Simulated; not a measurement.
# Photoemission of Si(111) with OH on 25 % of the top atoms and H on the rest, part 3 of 4

Aim: core-level components, unfolded bands and work function of Si(111) with OH on 25 % of the top atoms and H on the rest.

DFT, PBE, plane-wave PAW, scalar-relativistic; PAW set soft_1.

So far, gap on the k-mesh (eV): step 2 (relaxing the atoms) 1.09.

### Step 3. Layer-resolved bands, DOS and potential (continued)

Sums over each group's atoms; a table of it gives point samples, which can step over narrow peaks. The DOS of the group by E, zero at the valence-band maximum; 7 of 14 lines; values in states/eV:

```tsv
E (eV)	other layers: Si 3p	layer 2: Si 3p	middle: Si 3p	layer 3: Si 3p	layer 1: Si 3p	other layers: Si 3s	adsorbate: O 2p
-12	1.7e-5	6.9e-6	0	0	1.2e-5	2.0e-4	3.2e-6
-10	0.505	0.299	0.199	0.198	0.209	1.85	0.271
-8	0.596	0.0950	0.0449	0.303	0.291	1.21	0.382
-6	1.22	0.463	1.08	1.05	0.729	1.10	0.176
-4	6.89	1.69	0.963	0.940	2.27	0.174	1.76
-2	4.75	2.46	2.44	2.46	1.82	0.205	0.193
0	0.332	0.155	0.235	0.224	0.235	5.2e-5	0.00720
2	2.71	1.38	1.64	1.60	1.50	1.18	0.0892
4	3.04	1.56	1.76	1.54	1.43	0.774	0.0829
```

This run's widths, added to any smearing of the DOS itself: Gaussian 0.2 eV, Lorentzian 0.05 eV plus 0.05 an eV of depth. Table of intensity by binding energy, zero at the valence-band maximum; values in % of the maximum within 13 eV:

```tsv
binding energy (eV)	21.2 eV	100 eV	900 eV	1486.7 eV	9251.7 eV
-1	0.592	0.878	1.06	0.871	0.564
0	2.78	6.55	7.14	5.02	1.55
1	18.6	37.2	38.9	26.9	7.18
2	29.1	58.5	66.0	47.9	18.2
3	53.2	73.7	69.3	50.5	20.5
4	93.6	94.7	65.8	49.3	24.3
5	34.4	38.5	38.1	33.4	26.3
6	25.3	34.6	66.7	63.0	56.9
7	20.6	28.1	56.9	54.8	51.2
8	21.8	28.2	53.1	52.3	51.0
9	28.6	42.4	95.0	95.0	94.9
10	17.6	30.3	76.5	77.0	77.5
11	5.53	13.3	40.4	41.1	41.9
12	-	3.28	9.40	9.52	9.64
13	-	1.36	3.28	3.25	3.17
14	-	0.907	1.96	1.90	1.78
15	-	0.753	1.48	1.39	1.23
16	-	0.752	1.34	1.22	0.993
17	-	0.921	1.50	1.31	0.953
18	-	1.46	2.20	1.86	1.18
19	-	3.37	4.85	3.99	2.27
20	-	15.1	21.3	17.3	9.30
21	-	16.0	22.5	18.2	9.79
22	-	3.43	4.88	3.98	2.21
```

Maxima picked by a test of local sharpness, so broad peaks and shoulders can be missing; peaks within 0.45 eV of a curve's cut are left out. Valence peaks, by row, the first 40 of 57 rows:

```tsv
photon energy (eV)	binding energy (eV)	height (% of the maximum within 13 eV)	main shell	its share (%)
21.2	9.161	30.37	O 2p	49.53
21.2	8.511	28.94	O 2p	51.56
21.2	7.861	22.28	O 2p	52.14
21.2	7.311	22.34	H 1s	39.77
21.2	6.561	29.66	H 1s	44.94
21.2	5.161	39.38	O 2p	55.24
21.2	3.811	100	O 2p	51.81
21.2	2.861	59.04	O 2p	37.31
21.2	2.311	36.59	Si 3p	46.71
21.2	1.661	41.25	Si 3p	44.05
21.2	0.4106	7.877	Si 3p	69.24
100	20.51	26.93	O 2s	92.02
100	9.211	45.24	Si 3s	46.88
100	8.561	39.18	Si 3s	40.78
100	7.861	28.45	O 2p	42.29
100	7.261	29.42	Si 3s	38.73
100	6.561	43.99	Si 3p	41.65
100	5.911	35.14	Si 3p	38
100	5.161	42.98	O 2p	52.4
100	4.211	95.53	O 2p	63.29
100	3.811	100	O 2p	53.65
100	2.861	79.77	Si 3p	64.69
100	2.261	70.27	Si 3p	77.26
100	1.661	75.62	Si 3p	76.97
100	0.4106	19.96	Si 3p	88.8
900	20.51	37.86	O 2s	95.38
900	9.211	100	Si 3s	88.71
900	7.261	57.75	Si 3s	80.17
900	6.561	97.8	Si 3s	76.1
900	5.961	67.03	Si 3s	72.91
900	5.211	44.73	Si 3s	58.59
900	3.661	74.37	Si 3p	58.39
900	2.861	77.04	Si 3p	77.54
900	2.261	78.54	Si 3p	80.52
900	1.711	81.24	Si 3p	82.77
900	0.4106	21.18	Si 3p	94.37
1487	20.51	30.71	O 2s	95.01
1487	9.211	100	Si 3s	92.78
1487	7.261	55.89	Si 3s	86.36
1487	6.561	93.69	Si 3s	83.23
```

From the valence-band maximum. The planar mean, electrostatic potential by z:

```tsv
z (Å)	planar mean, electrostatic potential (eV)
0	4.64
1	4.65
2	4.65
3	4.65
4	4.65
5	4.64
6	4.51
7	2.28
8	-3.70
9	-9.45
10	-0.0783
11	-1.99
12	-10.0
13	-2.10
14	-0.00632
15	-9.44
16	-3.84
17	1.72
18	4.11
19	4.61
20	4.62
21	4.62
22	4.62
23	4.62
24	4.63
```

Shapes are the site's partial DOS without matrix elements, which overweights lines from ligand s bands. The intensity by emission energy less the core level's binding energy, zero at the valence-band maximum; read off at these points; 7 of 9 lines; values in % of the unpolarised maximum:

```tsv
emission energy less the core level's binding energy (eV)	O K	O K, E along x	O K, E along y	O K, E along z	Si K-beta	Si K-beta, E along x	Si K-beta, E along y
-22.0	0.384	0.746	0.236	0.169	0.269	0.183	0.183
-21.0	1.24	2.66	0.734	0.313	0.489	0.222	0.221
-20.0	1.22	2.59	0.722	0.334	0.510	0.251	0.250
-19.0	0.428	0.771	0.262	0.249	0.356	0.274	0.273
-18.0	0.284	0.404	0.177	0.271	0.347	0.318	0.317
-17.0	0.275	0.328	0.169	0.329	0.392	0.380	0.380
-16.0	0.313	0.334	0.185	0.422	0.471	0.469	0.468
-15.0	0.391	0.386	0.216	0.570	0.594	0.599	0.598
-14.0	0.529	0.493	0.268	0.827	0.797	0.812	0.810
-13.0	0.802	0.700	0.353	1.35	1.19	1.23	1.22
-12.0	1.57	1.22	0.529	2.96	2.33	2.43	2.42
-11.0	4.92	3.30	1.12	10.3	6.02	6.40	6.37
-10.0	16.7	11.3	3.21	35.4	11.8	12.8	12.7
-9.0	29.0	23.1	6.29	57.6	15.2	16.9	16.7
-8.0	24.2	26.5	7.52	38.5	14.7	15.5	15.5
-7.0	16.2	23.9	8.44	16.2	23.3	22.0	22.3
-6.0	19.6	32.9	13.7	12.3	28.5	26.6	26.7
-5.0	49.1	63.9	42.1	41.3	28.8	26.2	26.2
-4.3	95.3	85.9	125	74.5	51.7	46.6	47.5
-4.2	98.7	86.7	136	73.5	56.0	50.5	51.4
-4.0	98.5	83.0	147	65.4	64.1	58.0	59.0
-3.0	44.8	37.2	78.2	18.9	89.0	86.9	86.5
-2.0	23.4	19.7	41.5	9.03	99.6	103	102
-1.0	11.3	9.28	20.6	4.21	61.5	67.3	67.3
0.0	2.34	2.07	3.99	0.951	18.7	23.7	24.0
1.0	0.812	0.760	1.14	0.539	4.66	5.24	5.27
```

Sums over each group's atoms; left-over states aren't shared out by site. Site centres, by row:

```tsv
group	element	shell	occupied states	centre of occupied part (eV)	centre up to the window's top (eV)
adsorbate	O	2s	1.647	-18.68	-16.78
adsorbate	O	2p	5.063	-5.316	-4.974
adsorbate	H	1s	3.672	-6.215	-3.387
layer 1	Si	3s	4.674	-8.263	-5.44
layer 1	Si	3p	10.36	-4.002	-1.404
layer 2	Si	3s	4.843	-7.859	-5.113
layer 2	Si	3p	11.19	-3.554	-1.252
layer 3	Si	3s	4.835	-7.893	-5.067
layer 3	Si	3p	11.02	-3.661	-1.238
middle	Si	3s	4.831	-7.897	-5.032
middle	Si	3p	11.03	-3.66	-1.237
other layers	Si	3s	9.523	-8.033	-5.218
other layers	Si	3p	21.88	-3.629	-1.226
other layers	H	1s	4.112	-5.068	-2.99
```

Shapes are the site's partial DOS without matrix elements, which overweights lines from ligand s bands. Emission peaks, by row:

```tsv
line	energy (eV)	height (%)
O K	-8.911	29.09
O K	-4.111	100
O K, E along x	-7.761	26.69
O K, E along x	-4.211	86.83
O K, E along y	-3.961	147.9
O K, E along z	-9.061	57.78
O K, E along z	-4.311	74.73
Si K-beta	-6.311	29.57
Si K-beta	-2.111	100
Si K-beta, E along x	-9.011	16.87
Si K-beta, E along x	-6.311	27.43
Si K-beta, E along x	-2.161	103.6
Si K-beta, E along y	-9.011	16.67
Si K-beta, E along y	-6.311	27.61
Si K-beta, E along y	-2.161	102.7
Si K-beta, E along z	-6.361	33.68
Si K-beta, E along z	-2.761	95.73
Si K-beta, E along z	-1.911	94.74
Si L2,3	-9.361	100
Si L2,3	-6.561	70.79
Si L2,3	-3.711	21.83
```

Recipe: projected DOS times atomic cross section and asymmetry factor (linear light, 54.7° from the polarisation), occupied states only, Fermi edge at 300 K, a Lorentzian width of 0.05 eV growing by 0.05 eV per eV of binding energy, and a resolution of 0.2 eV. Each atom is damped by exp[−depth/(λ cos θ)], θ = 0° from the normal, λ from the universal curve. Curves are cut 10 eV under the photon energy, above any shell that the free atom's threshold puts out of reach, or at the lower edge of the window: 11.2 eV at 21.2 eV, 22.4 eV at 100 eV, 22.4 eV at 900 eV, 22.4 eV at 1486.7 eV and 22.4 eV at 9251.7 eV. Matrix elements of the solid and inelastic losses aren't modelled, nor non-dipole terms, which matter above 3 keV.

How the area divides among the shells (%):

```tsv
shell	21.2 eV	100 eV	900 eV	1486.7 eV	9251.7 eV
O 2s	0.0	8.9	9.1	8.3	5.5
O 2p	43.6	30.3	3.1	1.7	0.2
H 1s	30.7	1.8	0.2	0.1	0.0
Si 3s	6.9	18.9	55.3	65.2	88.2
Si 3p	18.8	40.1	32.4	24.6	6.1
```

Cross sections used, in Mb an electron:

```tsv
shell	21.2 eV	100 eV	900 eV	1486.7 eV	9251.7 eV
O 2s	-	0.26	0.0034	9.4e-4	4.8e-6
O 2p	2.7	0.29	3.7e-4	6.3e-5	5.3e-8
H 1s	1.9	0.019	1.6e-5	3.0e-6	6.0e-9
Si 3s	0.13	0.076	0.0016	5.3e-4	4.8e-6
Si 3p	0.15	0.070	4.1e-4	8.8e-5	1.4e-7
```

Regions along c: top from 15.2 to 21.7 Å, middle from 9.8 to 14.9 Å, bottom from 3.0 to 9.5 Å.

The largest force component on a free atom is 0.024 eV/Å, so the atoms are at rest for these settings too.

### Step 4. Z+1 stand-in on atom 6

System of this step: Si23PH8O. The cell holds 33 atoms: 8 H, 1 O, 1 P and 23 Si. Cell: a = 7.679 Å, b = 7.679 Å, c = 24.634 Å, α = 90.0°, β = 90.0°, γ = 60.0°. It derives from Si. Regions: ad, 5 atoms (1 O and 4 H); L1, 4 atoms (1 P and 3 Si); L2, 4 atoms (4 Si); L3, 4 atoms (4 Si); mid, 4 atoms (4 Si); rest, 12 atoms (8 Si and 4 H). Vacuum lies along c.

An atom with a screened core hole acts much like the next element, so total energies with that element on different sites give core-level shifts.

input.yaml reads:

```yaml
crystal:
  lattice:
    - [7.6791796437, 0.0, 0.0]
    - [3.8395898218, 6.6503646517, 0.0]
    - [0.0, 0.0, 24.6337769138]
  atoms:
    - { symbol: H, position: [0.0618780063, 0.0458636112, 0.7195419571] }
    - { symbol: O, position: [-0.0076557484, -0.0104479256, 0.6997293297] }
    - { symbol: H, position: [0.4972512867, 0.0001732637, 0.6917466766] }
    - { symbol: H, position: [0.0007656549, 0.4968581185, 0.6917961457] }
    - { symbol: H, position: [0.5005312605, 0.5001127913, 0.691733165] }
    - { symbol: P, position: [-0.0001128974, -0.0015870533, 0.6316278413] }
    - { symbol: Si, position: [0.4992219432, -0.0003786681, 0.6306394127] }
    - { symbol: Si, position: [0.0001579046, 0.4986199652, 0.6307025049] }
    - { symbol: Si, position: [0.5005492192, 0.4996298753, 0.6306981061] }
    - { symbol: Si, position: [0.8337894378, 0.331717282, 0.5992771802] }
    - { symbol: Si, position: [0.3335658862, 0.3331152103, 0.5994497405] }
    - { symbol: Si, position: [0.8332173211, 0.8325306465, 0.5998501871] }
    - { symbol: Si, position: [0.3328463034, 0.832758116, 0.5991555391] }
    - { symbol: Si, position: [0.8337631286, 0.3328507925, 0.5033844107] }
    - { symbol: Si, position: [0.3335404912, 0.3331798502, 0.5035761854] }
    - { symbol: Si, position: [0.8337696393, 0.8334647693, 0.5037351999] }
    - { symbol: Si, position: [0.3333328021, 0.8333457485, 0.5032946492] }
    - { symbol: Si, position: [0.1669289633, 0.1666392985, 0.4710113588] }
    - { symbol: Si, position: [0.6667788591, 0.1665543364, 0.4710816602] }
    - { symbol: Si, position: [0.1668457195, 0.666449338, 0.4710791939] }
    - { symbol: Si, position: [0.6670987401, 0.6665977744, 0.4711072947] }
    - { symbol: Si, position: [0.166666667, 0.166666667, 0.375247085] }
    - { symbol: Si, position: [0.666666667, 0.166666667, 0.375247085] }
    - { symbol: Si, position: [0.166666667, 0.666666667, 0.375247085] }
    - { symbol: Si, position: [0.666666667, 0.666666667, 0.375247085] }
    - { symbol: Si, position: [0.0, 0.0, 0.343430893] }
    - { symbol: Si, position: [0.5, 0.0, 0.343430893] }
    - { symbol: Si, position: [0.0, 0.5, 0.343430893] }
    - { symbol: Si, position: [0.5, 0.5, 0.343430893] }
    - { symbol: H, position: [0.0, 0.0, 0.284162677] }
    - { symbol: H, position: [0.5, 0.0, 0.284162677] }
    - { symbol: H, position: [0.0, 0.5, 0.284162677] }
    - { symbol: H, position: [0.5, 0.5, 0.284162677] }
kpoints:
  mp_grid: { grid: [3, 3, 1] }
scf:
  occupations: { method: fermi_dirac, width: 0.02 }
  n_extra_bands: 25
hamiltonian:
  xc: pbe
  pseudopotentials: { kind: paw, paw: { folder: soft_1 } }
output:
  forces: true
  write_potential: true
  volumetric_format: []
efield:
  axis: 3
  dipole_correction: true
```

The run is started by

```sh
$ dft run input.yaml --threads 4 --pin off --max-ram 11264MiB --backend cpu --events-out ev --progress --plain --runs-dir out
```

Numbers of over 12 decimals in the logs are rounded to 6 here.

Log:

```text
[...]
Crystal: 33 atoms, lattice volume = 1258.031 Å³
Basis set: ecut = 420 eV, 24545 PW (Γ), exchange–correlation on 108×108×360 points (8 copies of the dense FFT grid, shifted against one another)
Bands: 81, of which v1, the nominal top of the filled ones, is band 56 counted from 1 (55 counted from 0)
Symmetry: 1 space group operations
[...]
k-points: 5 of 9 (time reversal used)
[...]
SCF iter   1: F=—  HF=-16077.904982 eV  |F-HF|=—  |Δ(HF+E_count)|=         —  Δρ=4.18e-2  dr2=2.15e1  ethr=3.10e-3  p=0.000 e·Å  D=4.11e-8 V/Å  ΔV_dip=-0.00 eV  dr2_dipole=4.30e-1  V_vac-E_F(+/−)=5.50/5.50 eV  ⟨swp⟩=9.8  Hψ=2571  notcnv=0  defer=21
[...]
SCF iter  15: F=-16072.010674 eV  HF=-16072.010674 eV  |F-HF|=3.46e-8  |Δ(HF+E_count)|=   4.04e-8  Δρ=9.61e-7  dr2=2.69e-8  ethr=9.01e-11  p=0.128 e·Å  D=1.84e-2 V/Å  ΔV_dip=-0.45 eV  dr2_dipole=8.60e-11  V_vac-E_F(+/−)=3.24/3.69 eV  ⟨swp⟩=12.0  Hψ=2952  notcnv=0
SCF 1 converged in 15 iterations: F = -16072.010674 eV  dr2 = 2.69e-8
[...]
SCF converged after 15 iterations
Free energy (F): -16072.010674 eV
[...]
Internal energy: -16071.987411 eV  (E = F + TS)
E sigma→0 (E₀):  -16071.999043 eV
Entropy (-TS):   -0.023263 eV (-0.705 meV/atom)
Fermi energy:    0.785428 eV
Dipole field:    D = 0.018405 V/Å  (p = 0.127958 e·Å, saw-weighted, corrected)
Work function:   Φ+ = 3.2374 eV   Φ− = 3.6908 eV
[...]
--- Forces (eV/Å), atoms counted from 1 ---
  atom   1  H      0.30710909     0.15941608    -0.21488016
  atom   2  O     -0.48845240    -0.24690318    -0.68736391
  atom   3  H     -0.00400382    -0.03613313     0.02040437
  atom   4  H     -0.03164609     0.01343046     0.02178379
  atom   5  H      0.02209187     0.01206378     0.02640015
  atom   6  P      0.19324229     0.08680700    -0.37058149
  atom   7  Si    -0.03551866     0.15346487     0.06768144
  atom   8  Si     0.12429290    -0.11290690     0.06743995
  atom   9  Si    -0.15876263    -0.09253663     0.05032358
  atom  10  Si     0.03119379     0.00944965     0.19881164
  atom  11  Si    -0.00860921    -0.00430869    -0.03863201
  atom  12  Si    -0.01070288     0.00163204     0.25303175
  atom  13  Si     0.01866251     0.03413870     0.20577984
  atom  14  Si    -0.02341515    -0.20954488    -0.13748729
  atom  15  Si     0.00482322     0.00130554    -0.05886442
  atom  16  Si     0.20373867     0.11374066    -0.13886287
  atom  17  Si    -0.19472565     0.08140166    -0.13354527
  atom  18  Si     0.04566940     0.02743970     0.11861588
  atom  19  Si    -0.03011716     0.02338831     0.12168946
  atom  20  Si     0.00384546    -0.03269279     0.12200785
  atom  21  Si     0.01130194     0.01025933     0.38612527
  atom  22  Si    -0.01738549    -0.01073064    -0.09729108
  atom  23  Si     0.02223679    -0.02498216    -0.08147432
  atom  24  Si    -0.01035127     0.02868090    -0.08156260
  atom  25  Si     0.01852622     0.00714757    -0.14206831
  atom  26  Si     0.00081600     0.00147064     0.87598503
  atom  27  Si    -0.00319513     0.03555600     0.90493341
  atom  28  Si     0.02726702    -0.01917359     0.90315584
  atom  29  Si    -0.02638034    -0.01521797     0.91694995
  atom  30  H      0.00138685     0.00058500    -0.77339451
  atom  31  H      0.00214567    -0.01495262    -0.76905857
  atom  32  H     -0.01169219     0.00910223    -0.76914869
  atom  33  H      0.01657599     0.00958702    -0.76687576
  max |Σ_I F_I| component: 3.24e-5 eV/Å
--- Band table (eV; the first three rows and the last of 5) ---
  k-point 0: bands = [... 52 lower, -0.8374, -0.2997, -0.2969, 0.3724, 0.7874, 0.8026, 0.8742, 1.1229, ... 21 higher]
  k-point 1: bands = [... 52 lower, -1.4109, -1.2679, -0.6976, 0.7786, 1.1581, 1.3698, 1.7096, 1.7467, ... 21 higher]
  k-point 2: bands = [... 52 lower, -1.4098, -1.2676, -0.6973, 0.7837, 1.1487, 1.3736, 1.7095, 1.7479, ... 21 higher]
  k-point 4: bands = [... 52 lower, -1.6256, -1.5068, -1.4543, 1.3194, 1.9517, 2.0997, 2.2755, 2.2948, ... 21 higher]
```

It took 22 s on 4 threads of Intel Xeon 6975P-C (Granite Rapids), shared host; peak memory 2.4 GiB.

This run has no spin polarisation although its electron count is odd.

Numbers from this step:

```yaml
free_energy: -16072.0107 eV
energy_at_zero_smearing: -16071.9990 eV
smearing_term_ts: 0.02326 eV
fermi_energy: 0.7854 eV
```

### Step 5. Z+1 stand-in on atom 9

System of this step: Si23PH8O. The cell holds 33 atoms: 8 H, 1 O, 23 Si and 1 P. Cell: a = 7.679 Å, b = 7.679 Å, c = 24.634 Å, α = 90.0°, β = 90.0°, γ = 60.0°. It derives from Si. Regions: ad, 5 atoms (1 O and 4 H); L1, 4 atoms (3 Si and 1 P); L2, 4 atoms (4 Si); L3, 4 atoms (4 Si); mid, 4 atoms (4 Si); rest, 12 atoms (8 Si and 4 H). Vacuum lies along c.

The same swap on atom 9.

Edit input.yaml of step 4 so:

```diff
@@ -11,6 +11,6 @@
     - { symbol: H, position: [0.5005312605, 0.5001127913, 0.691733165] }
-    - { symbol: P, position: [-0.0001128974, -0.0015870533, 0.6316278413] }
+    - { symbol: Si, position: [-0.0001128974, -0.0015870533, 0.6316278413] }
     - { symbol: Si, position: [0.4992219432, -0.0003786681, 0.6306394127] }
     - { symbol: Si, position: [0.0001579046, 0.4986199652, 0.6307025049] }
-    - { symbol: Si, position: [0.5005492192, 0.4996298753, 0.6306981061] }
+    - { symbol: P, position: [0.5005492192, 0.4996298753, 0.6306981061] }
     - { symbol: Si, position: [0.8337894378, 0.331717282, 0.5992771802] }
```

Log:

```text
[...]
Crystal: 33 atoms, lattice volume = 1258.031 Å³
Basis set: ecut = 420 eV, 24545 PW (Γ), exchange–correlation on 108×108×360 points (8 copies of the dense FFT grid, shifted against one another)
Bands: 81, of which v1, the nominal top of the filled ones, is band 56 counted from 1 (55 counted from 0)
Symmetry: 1 space group operations
[...]
k-point 1: bands = [... 52 lower, -1.3993, -1.2041, -0.6713, 0.8061, 1.2393, 1.5497, 1.6460, 1.7324, ... 21 higher]
  k-point 2: bands = [... 52 lower, -1.3990, -1.1985, -0.6700, 0.8068, 1.2394, 1.5493, 1.6462, 1.7336, ... 21 higher]
  k-point 4: bands = [... 52 lower, -1.5895, -1.5047, -1.4321, 1.6939, 1.7999, 2.0033, 2.2009, 2.2846, ... 21 higher]
[key lines of the parts left out:]
SCF converged after 14 iterations
Free energy (F): -16072.711477 eV
Fermi energy:    0.799054 eV
Dipole field:    D = 0.020867 V/Å  (p = 0.145074 e·Å, saw-weighted, corrected)
Work function:   Φ+ = 3.1883 eV   Φ− = 3.7023 eV
```

Run time: 21 s. Hardware: 4 threads; peak memory 2.4 GiB.

This step gave:

| Item | Value |
| --- | --- |
| free energy | -16072.7115 eV |
| energy at zero smearing | -16072.6996 eV |
| smearing term TS | 0.02368 eV |
| Fermi energy | 0.7991 eV |

### Step 6. Z+1 stand-in on atom 10

System of this step: Si23PH8O. The cell holds 33 atoms: 8 H, 1 O, 23 Si and 1 P. Cell: a = 7.679 Å, b = 7.679 Å, c = 24.634 Å, α = 90.0°, β = 90.0°, γ = 60.0°. It derives from Si. Regions: ad, 5 atoms (1 O and 4 H); L1, 4 atoms (4 Si); L2, 4 atoms (1 P and 3 Si); L3, 4 atoms (4 Si); mid, 4 atoms (4 Si); rest, 12 atoms (8 Si and 4 H). Vacuum lies along c.

The same swap on atom 10.

Edit input.yaml of step 5 so:

```diff
@@ -14,4 +14,4 @@
     - { symbol: Si, position: [0.0001579046, 0.4986199652, 0.6307025049] }
-    - { symbol: P, position: [0.5005492192, 0.4996298753, 0.6306981061] }
-    - { symbol: Si, position: [0.8337894378, 0.331717282, 0.5992771802] }
+    - { symbol: Si, position: [0.5005492192, 0.4996298753, 0.6306981061] }
+    - { symbol: P, position: [0.8337894378, 0.331717282, 0.5992771802] }
     - { symbol: Si, position: [0.3335658862, 0.3331152103, 0.5994497405] }
```

Log:

```text
[...]
Crystal: 33 atoms, lattice volume = 1258.031 Å³
Basis set: ecut = 420 eV, 24545 PW (Γ), exchange–correlation on 108×108×360 points (8 copies of the dense FFT grid, shifted against one another)
Bands: 81, of which v1, the nominal top of the filled ones, is band 56 counted from 1 (55 counted from 0)
Symmetry: 1 space group operations
[...]
k-point 1: bands = [... 52 lower, -1.4261, -1.2607, -0.7019, 0.7775, 1.2150, 1.4674, 1.6865, 1.7218, ... 21 higher]
  k-point 2: bands = [... 52 lower, -1.4199, -1.2920, -0.7091, 0.7960, 1.3052, 1.5071, 1.5760, 1.7402, ... 21 higher]
  k-point 4: bands = [... 52 lower, -1.7003, -1.5156, -1.4830, 1.6021, 1.8856, 2.0496, 2.1856, 2.2805, ... 21 higher]
[key lines of the parts left out:]
SCF converged after 15 iterations
Free energy (F): -16072.941229 eV
Fermi energy:    0.780868 eV
Dipole field:    D = 0.013580 V/Å  (p = 0.094413 e·Å, saw-weighted, corrected)
Work function:   Φ+ = 3.3184 eV   Φ− = 3.6530 eV
```

Elapsed: 21 s, on 4 threads; peak memory 2.4 GiB.

This step gave:

| Property | Result |
| --- | --- |
| free energy | -16072.9412 eV |
| energy at zero smearing | -16072.9298 eV |
| smearing term TS | 0.02290 eV |
| Fermi energy | 0.7809 eV |

[end of part 3 of 4]

[Logs are printed without paths, hosts, clocks, repeated set-up lines and the standing remarks that a program may print on its own settings, such as how far it seeks lower states.]

[Hosts, paths, dates, database ids (printed as entryN), source tags and the programs' standing remarks are cut or masked in the printed files.]

[Maps of the electrostatic potential energy from the program leave out the sawtooth potential of an applied field or a dipole correction, so their vacuum need not be flat; work functions include it.]
